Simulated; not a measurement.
Entries from a set of simulations; values are calculated unless marked as measured.

### Simulated STM of Nb(100)-(3x1)-Pb, hollow site

The cell holds 16 atoms: 15 Nb and 1 Pb. Cell: a = 9.900 Å, b = 3.300 Å, c = 25.733 Å, α = 90.0°, β = 90.0°, γ = 90.0°. Vacuum lies along c.

```yaml
method: plane-wave DFT, PBE, built-in PAW; Tersoff-Hamann images (and 1 further level or step)
program: unnamed code
settings_of_one_run: cutoff 420 eV, 6×18×1 k-mesh, Fermi-Dirac occupations, smearing width 0.05 eV, surface Nb(100)-(3x1)-Pb, hollow site, biases (-0.05, -0.4, -1.2, 0.05, 0.4, 1.2) V, heights (3.5) Å, PAW set soft 2
cost: 4 runs, 9.5 min in all on 4 threads of AMD EPYC 7B13 (Zen 3), shared host (the runs of this entry)
notes: The program’s warnings: xc potential rough in thin density. Windows of 0.1 eV or less hold few states of the mesh, so their images are sensitive to sampling. The in-plane cell was held at the value typed in, not relaxed. Spin-orbit coupling is left out, which matters for the bands of elements this heavy.
work_function: 4.14 eV
filled_states_sample_bias_minus_0p05_v_setpoint_the_mean_density_at_3p5_a: corrugation 1.2 Å, highest over Pb
filled_states_sample_bias_minus_0p4_v_setpoint_the_mean_density_at_3p5_a: corrugation 1.3 Å, highest over Pb
filled_states_sample_bias_minus_1p2_v_setpoint_the_mean_density_at_3p5_a: corrugation 1.3 Å, highest over Pb
empty_states_sample_bias_plus_0p05_v_setpoint_the_mean_density_at_3p5_a: corrugation 1.5 Å, highest over Pb
empty_states_sample_bias_plus_0p4_v_setpoint_the_mean_density_at_3p5_a: corrugation 1.1 Å, highest over Pb
empty_states_sample_bias_plus_1p2_v_setpoint_the_mean_density_at_3p5_a: corrugation 1.2 Å, highest over Pb
```

The bright spots lie over Pb in the filled states and over Pb in the empty states, with corrugations from 1.1 to 1.5 Å. Between 3 and 5 Å the density falls as exp(−2κz) with κ from 1.03 to 1.19 Å⁻¹, so the current drops by a factor of 7.9 to 11 per ångström.

[Logs are printed without paths, hosts, clocks, repeated set-up lines and the standing remarks that a program may print on its own settings, such as how far it seeks lower states.]

[Hosts, paths, dates, database ids (printed as entryN), source tags and the programs' standing remarks are cut or masked in the printed files.]
